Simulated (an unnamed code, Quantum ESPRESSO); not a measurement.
Computed results, one entry a study.

## Evanescent states of CsCaF3, cubic perovskite type, lattice constant set to 4.511 Å

The structure is cubic, space group Pm-3m (No. 221). Conventional cell: a = 4.511 Å, b = 4.511 Å, c = 4.511 Å, α = 90.00°, β = 90.00°, γ = 90.00°. Nearest to Cs lie 12 F at 3.19 Å. F has 2 Ca at 2.26 Å and 4 Cs at 3.19 Å nearest. Nearest to Ca lie 6 F at 2.26 Å. Farther neighbours and most contacts between anions are not listed.

- method: plane-wave DFT, LDA, GBRV ultrasoft pseudopotentials (and 2 further levels or steps)
- program: Quantum ESPRESSO 7.5 and the unnamed code
- settings of one run: cutoff 40 Ry, fixed occupations, nbnd 24, SCF threshold 1.00e-9 Ry, gbrv-lda-1.5 potentials, 6×6×6 k-mesh, mpi ranks 2, pools 2, omp threads 1
- notes: The structure was built from a prototype and need not be the compound’s stable phase. A semilocal gap is too small, often by a third to a half and by more in narrow-gap crystals, so real barriers decay faster. Spin-orbit coupling is left out; depending on the atoms that carry the levels of interest, it can split and shift them by tens to hundreds of meV.
- gap on the SCF mesh: 6.85 eV
- smallest κ at mid-gap among the four k points, at the zone centre: 0.454 Å⁻¹
- peak of the smallest κ in the stop band at the zone centre: 0.457 Å⁻¹
- energy of the peak at the zone centre, over the highest filled level: 2.88 eV
- peak at the zone centre by the unnamed code: 0.458 Å⁻¹

With a gap of 6.85 eV on the mesh, the smallest κ at mid-gap among the four k points, at the zone centre is 0.454 Å⁻¹ (LDA, GBRV ultrasoft). For a barrier with the Fermi level at mid-gap the slowest state found, at the zone centre, loses a factor of ten in probability every 2.5 Å or so.

Measured cost of this study's runs, whether or not they are used above (LDA, CsCaF3, 5 atoms), on shared hosts:

| program | run | k-mesh | cutoff | hardware | wall time |
| --- | --- | --- | --- | --- | --- |
| unnamed code | SCF and transmission | 6×6×6 | 420 eV | 2 threads of AMD EPYC 9R14 (Zen 4) | 25 s |

Each time is that of one step. Some steps read the files of earlier runs, which need not all be listed here.

[Hosts, paths, dates, database ids (printed as entryN), source tags and the programs' standing remarks are cut or masked in the printed files.]

[Maps of the electrostatic potential energy from the unnamed code leave out the sawtooth potential of an applied field or a dipole correction, so their vacuum need not be flat; planar profiles and work functions include it.]
